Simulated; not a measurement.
# Calculated records

**Is InBMo in the AlB2 type a stable metal?**

It takes space group P-6m2 (No. 187, hexagonal). Conventional cell: a = 4.026 Å, b = 4.026 Å, c = 3.106 Å, α = 90.00°, β = 90.00°, γ = 120.00°. Nearest to Mo lie 6 In at 2.80 Å and 6 B at 2.80 Å and 2 Mo at 3.11 Å. B has 3 In at 2.32 Å and 6 Mo at 2.80 Å nearest. Nearest to In lie 3 B at 2.32 Å and 6 Mo at 2.80 Å. Farther neighbours are not listed.

```xyz
3
Lattice="4.0258 0.0000 0.0000 -2.0129 3.4864 0.0000 0.0000 0.0000 3.1064" Properties=species:S:1:pos:R:3 pbc="T T T"
Mo    0.0000    0.0000    0.0000
B     0.0000    2.3243    1.5532
In    2.0129    1.1621    1.5532
```

| Quantity | Value |
| --- | --- |
| method | DFT PBE, scalar-relativistic, plane waves, PAW; PAW set soft_1 |
| program | unnamed code |
| settings of one run | cutoff 420 eV, 6×6×8 k-mesh, Methfessel-Paxton occupations, smearing width 0.2 eV, 3×3×2 q-mesh, PAW set soft 1 |
| cost | 7 runs, 84 s in all on 4 threads of AMD EPYC 9B45 (Zen 5), shared host (the runs of this entry) |
| notes | The structure was built from a prototype and need not be the compound’s stable phase. The program’s warnings: phonon interpolation lacks quadrupole term and vibrations at or below zero. The structure is a hand-built model. The structure was built by hand as an ordered model, and its stability against other phases was not tested. |
| phonon run of the rows without a label of their own | PBE, q 3×3×2, k 6×6×8 |
| softest mode on the q mesh | -270 cm⁻¹ at q = (0, -0.333, 0) |
| highest frequency, solved or plainly interpolated | 425 cm⁻¹ |

The lattice is dynamically unstable at this level: a mode at q = (0, -0.333, 0) is imaginary, 270i cm⁻¹, so no harmonic coupling constant or resistivity is defined for this structure. These meshes are coarse, and single modes of a metal can move by tens of cm⁻¹ with the k mesh. The phonon runs are not spin-polarised.

[Logs are printed without paths, hosts, clocks, repeated set-up lines and the standing remarks that a program may print on its own settings, such as how far it seeks lower states.]

[Hosts, paths, dates, database ids (printed as entryN), source tags and the programs' standing remarks are cut or masked in the printed files.]
